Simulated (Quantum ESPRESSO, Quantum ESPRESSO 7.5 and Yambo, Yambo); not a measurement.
# SnS (puckered monolayer (GeS type)): Bethe-Salpeter spectra with Yambo

How far does the k mesh set the exciton binding of SnS (puckered monolayer (GeS type))?

Program: Quantum ESPRESSO 7.5 and Yambo 5.3.0. Level of theory: PBE and many-body steps on it, plane waves. Results are calculated unless marked as measured.

## (1) Starting point

The cell holds 4 atoms: 2 Sn and 2 S. Its edges and angles: a = 4.294 Å, b = 4.084 Å, c = 14.000 Å, α = 90.0°, β = 90.0°, γ = 90.0°. Vacuum lies along c.

The structure was relaxed with PBE. The runs that relaxed it are not among those shown.

## (2) Empty states on the mesh, 6×6×1 mesh, 97 bands

This step: Quantum ESPRESSO 7.5; DFT, PBE, plane waves, norm-conserving pseudopotentials.

The sums over transitions need many empty states on a uniform mesh; this step solves for them.

pw.in reads:

```
&control
  calculation = 'nscf'
  prefix = 'x'
  outdir = 'o'
  pseudo_dir = 'pseudo'
/
&system
  ibrav = 0
  nat = 4
  ntyp = 2
  ecutwfc = 84.0
  nbnd = 97
  force_symmorphic = .true.
/
&electrons
  conv_thr = 1e-9
  electron_maxstep = 80
  diago_full_acc = .true.
  diago_thr_init = 5e-6
/
ATOMIC_SPECIES
  Sn 118.71 Sn.upf
  S 32.06 S.upf
CELL_PARAMETERS angstrom
  4.2937691730 0.0000000000 0.0000000000
  0.0000000000 4.0838561700 0.0000000000
  0.0000000000 0.0000000000 14.0000000000
ATOMIC_POSITIONS crystal
  Sn 0.0878374001 0.0000000000 0.6015523674
  S 0.5121625999 0.5000000000 0.5825085427
  Sn 0.5878374001 0.5000000000 0.3984506735
  S 0.0121625999 0.0000000000 0.4174944982
K_POINTS automatic
  6 6 1 0 0 0
```

Launch:

```bash
> OMP_NUM_THREADS=1 mpirun -n 4 pw.x -nk 4 -in pw.in > pw.out
```

Output:

```text
Program PWSCF v.7.5 starts

     This program is part of the open-source Quantum ESPRESSO suite
     for quantum simulation of materials; please cite
         "P. Giannozzi et al., J. Phys.:Condens. Matter 21 395502 (2009);
         "P. Giannozzi et al., J. Phys.:Condens. Matter 29 465901 (2017);
         "P. Giannozzi et al., J. Chem. Phys. 152 154105 (2020);
     in publications or presentations arising from this work. More details at

     Atomic positions and unit cell read from directory:
     o/x.save/

     Message from routine setup:
[...]
-128.1788-128.1787 -83.9720 -83.9719 -83.9699 -83.9699 -83.9096 -83.9095
[...]
21.1752  21.6495  21.8891  22.0085  22.2959  22.6465  22.6809  22.8323
    22.9232  23.2130  23.5583  23.6365  23.7185  24.2198  24.7347  24.7462
    25.1570

          k = 0.0000-0.5257 0.0000 ( 21534 PWs)   bands (ev):

     [... further k-points ...]

     highest occupied, lowest unoccupied level (ev):     0.7166    2.5521

     XML data file, pseudopotentials, collected wavefunctions

=------------------------------------------------------------------------------=
   JOB DONE.
=------------------------------------------------------------------------------=
```

Elapsed: 60 s, on 4 MPI ranks of Arm Neoverse V2, shared host; peak memory 1.1 GiB; 4 min of CPU time.

Numbers from this step:

- gap: 1.836 eV
- k of the valence top: 0.3333, 0, 0
- k of the conduction bottom: 0, 0, 0
- least direct gap: 1.902 eV
- k points computed: 16
- lowest point of the top converged band, above the valence top: 23.67 eV

On this mesh the gap is 1.836 eV.

The density comes from a self-consistent run that is not shown.

## (3) Conversion and set-up

This step: Yambo 5.3.0; conversion and set-up on PBE, plane waves, norm-conserving pseudopotentials.

The states are converted to the many-body program's format and the q mesh is built.

Launch:

```bash
> (cd o/x.save; p2y > p2y.log; mv SAVE ../..); yambo > setup.log
```

Output:

```text
 Yambo, version 5.3.0

 [02] CORE Variables Setup
 =========================

  [02.01] Unit cells
  ==================

  Cell kind             :  Unknown
  Atoms in the cell     :  Sn  S
  number of Sn atoms    :  2
  number of S  atoms    :  2

  List of atomic masses
  Mass of Sn    :  118.7100
  Mass of S     :  32.06000

  List of atomic coordinates    : [cc]
  Sn1       :   0.71272   0.00000  15.91477  order 1
  Sn2       :   4.76974   3.85868  10.54148  order 3
  S1       :   4.15571   3.85868  15.41094  order 2
  S2       :   0.09869   0.00000  11.04530  order 4

[...]
K/Q-points units:
 rlu = crystal or reduced units; cc = cartesian coordinates; iku = interal k-units

 Q [ 1]         [rlu]:  0.000000  0.000000  0.000000
 Q [ 2]         [rlu]:  0.000000  0.166667  0.000000
 Q [ 3]         [rlu]:  0.000000  0.333333  0.000000
[...]
Q [ 8]         [rlu]:  0.166667 -0.500000  0.000000
 Q [ 9]         [rlu]:  0.333333  0.000000  0.000000
 Q [10]         [rlu]:  0.333333  0.166667  0.000000
     [... 4 further rows ...]
 Q [15]         [rlu]: -0.500000  0.333333  0.000000
 Q [16]         [rlu]: -0.500000 -0.500000  0.000000

  [03.01] X indexes
  =================

   [03.01.01] Sigma indexes
   ========================

 [06] Game Over & Game summary
```

## (4) Screening and self-energy, 6×6×1 mesh, 97 bands, screening to 88.4 eV

G0W0 replaces the xc potential by the self-energy, built once from these orbitals. Only a window of levels is corrected, while the sums run over the empty bands that the input names.

This step: G0W0 on PBE, plane waves, norm-conserving pseudopotentials.

gw1.in reads:

```
HF_and_locXC
gw0
dyson
ppa
em1d
rim_cut
rim_w
RandQpts= 3000000
RandGvec= 100 RL
CUTGeo= "slab z"
RandGvecW= 9 RL
EXXRLvcs= 84 Ry
VXCRLvcs= 336 Ry
Chimod= "HARTREE"
% BndsRnXp
 1 | 97 |
%
NGsBlkXp= 6.5 Ry
% LongDrXp
 1 | 1 | 0 |
%
% GbndRnge
 1 | 97 |
%
DysSolver= "n"
ExtendOut
PPAPntXp= 27.21138 eV
% QPkrange
 9 | 9 | 27 | 30 |
 1 | 1 | 27 | 30 |
%
```

Launch:

```bash
> OMP_NUM_THREADS=2 mpirun -n 2 yambo -F gw1.in -J gw1 -C gw1 > gw1.log
```

Output:

```text
 Yambo, version 5.3.0

 [02] CORE Variables Setup
 =========================

  [... cell, symmetries and grids as in the set-up ...]

  [02.05] Energies & Occupations
  ==============================

  [X] === General ===
  [X] Electronic Temperature                        :  0.000000  0.000000 [eV K]
  [X] Bosonic    Temperature                        :  0.000000  0.000000 [eV K]
  [X] Finite Temperature mode                       : no
  [X] El. density                                   :  0.22811E+24 [cm-3]
[...]
QP @ state[ 1 ] b range                          :  27  30
  QP @ state[ 2 ] K range                          :   9   9
  QP @ state[ 2 ] b range                          :  27  30
  GF energies kind                                 : Perdew, Burke & Ernzerhof(X)+Perdew, Burke & Ernzerhof(C)
  GF WF`s kind                                     : Perdew, Burke & Ernzerhof(X)+Perdew, Burke & Ernzerhof(C)
  Xs energies kind                                 : Perdew, Burke & Ernzerhof(X)+Perdew, Burke & Ernzerhof(C)
  Xs WF`s kind                                     : Perdew, Burke & Ernzerhof(X)+Perdew, Burke & Ernzerhof(C)

 [14] Game Over & Game summary
```

This step gave:

- G0W0 gap on the points computed: 2.635 eV
- starting gap on the mesh: 1.836 eV
- k of the valence top: 0.3333, 0, 0
- k of the conduction bottom: 0, 0, 0
- least direct G0W0 gap on the computed points: 2.832 eV

The gap on the mesh goes from 1.84 eV to 2.63 eV, a correction of +0.80 eV.

The gap opens by 0.799 eV; the next steps shift the empty bands rigidly by 0.930 eV, the correction at the start's least direct gap.

## (5) Empty states on the mesh, 6×6×1 mesh, 57 bands

This step: Quantum ESPRESSO 7.5; DFT, PBE, plane waves, norm-conserving pseudopotentials.

Changes to pw.in since step 2:

```diff
@@ -11,3 +11,3 @@
   ecutwfc = 84.0
-  nbnd = 97
+  nbnd = 57
   force_symmorphic = .true.
```

Launch:

```bash
> OMP_NUM_THREADS=1 mpirun -n 4 pw.x -nk 4 -in pw.in > pw.out
```

Output:

```text
[banner, memory and clock lines left out]
Program PWSCF v.7.5 starts

     Atomic positions and unit cell read from directory:
     o/x.save/

     Message from routine setup:
     using ibrav=0 with symmetry is DISCOURAGED, use correct ibrav instead

     G-vector sticks info

     bravais-lattice index     =            0
     lattice parameter (alat)  =       8.1140  a.u.
     unit-cell volume          =    1656.6615 (a.u.)^3
     number of atoms/cell      =            4
     number of atomic types    =            2
     number of electrons       =        56.00
[...]
-128.1788-128.1787 -83.9720 -83.9719 -83.9699 -83.9699 -83.9096 -83.9095
[...]
14.1424

          k = 0.0000 0.3505 0.0000 ( 21546 PWs)   bands (ev):

  -128.1788-128.1787 -83.9720 -83.9719 -83.9699 -83.9699 -83.9096 -83.9095
[...]
9.2650   9.3930   9.8618  11.0521  11.1985  11.5009  12.0364  12.1287
    12.2634  13.0449  13.5879  13.8389  14.3571  14.4398  14.7128  14.7849
    14.9396

          k = 0.0000-0.5257 0.0000 ( 21534 PWs)   bands (ev):

     [... further k-points ...]

     highest occupied, lowest unoccupied level (ev):     0.7166    2.5521

     XML data file, pseudopotentials, collected wavefunctions
```

Run time: 26 s. Hardware: 4 MPI ranks; peak memory 0.83 GiB; 1.7 min of CPU time.

This step gave:

| Quantity | Value |
| --- | --- |
| gap | 1.836 eV |
| k of the valence top | 0.3333, 0, 0 |
| k of the conduction bottom | 0, 0, 0 |
| least direct gap | 1.902 eV |
| k points computed | 16 |
| lowest point of the top converged band, above the valence top | 13.43 eV |

On this mesh the gap is 1.836 eV.

## (6) Conversion and set-up

This step: Yambo 5.3.0; conversion and set-up on PBE, plane waves, norm-conserving pseudopotentials.

Launch:

```bash
> (cd o/x.save; p2y > p2y.log; mv SAVE ../..); yambo > setup.log
```

Output:

```text
 Yambo, version 5.3.0

 [02] CORE Variables Setup
 =========================

  [02.01] Unit cells
  ==================

  Cell kind             :  Unknown
  Atoms in the cell     :  Sn  S
  number of Sn atoms    :  2
  number of S  atoms    :  2

  List of atomic masses
  Mass of Sn    :  118.7100
  Mass of S     :  32.06000

  List of atomic coordinates    : [cc]
  Sn1       :   0.71272   0.00000  15.91477  order 1
  Sn2       :   4.76974   3.85868  10.54148  order 3
  S1       :   4.15571   3.85868  15.41094  order 2
  S2       :   0.09869   0.00000  11.04530  order 4

[...]
K/Q-points units:
 rlu = crystal or reduced units; cc = cartesian coordinates; iku = interal k-units

 Q [ 1]         [rlu]:  0.000000  0.000000  0.000000
 Q [ 2]         [rlu]:  0.000000  0.166667  0.000000
 Q [ 3]         [rlu]:  0.000000  0.333333  0.000000
[...]
Q [ 8]         [rlu]:  0.166667 -0.500000  0.000000
 Q [ 9]         [rlu]:  0.333333  0.000000  0.000000
 Q [10]         [rlu]:  0.333333  0.166667  0.000000
     [... 4 further rows ...]
 Q [15]         [rlu]: -0.500000  0.333333  0.000000
 Q [16]         [rlu]: -0.500000 -0.500000  0.000000

  [03.01] X indexes
  =================

   [03.01.01] Sigma indexes
   ========================

 [06] Game Over & Game summary
```

(Part 1 of 5 ends here.)

[Paths, hosts, dates, memory and timing lines, banners, echoed tables and standing remarks are left out of the program output.]

[Logs are printed without paths, hosts, clocks, repeated set-up lines and the standing remarks that a program may print on its own settings, such as how far it seeks lower states.]

[Runs of the session that timed out or met a known fault of the program may be left out.]

[Hosts, paths, dates, database ids (printed as entryN), source tags and the programs' standing remarks are cut or masked in the printed files.]
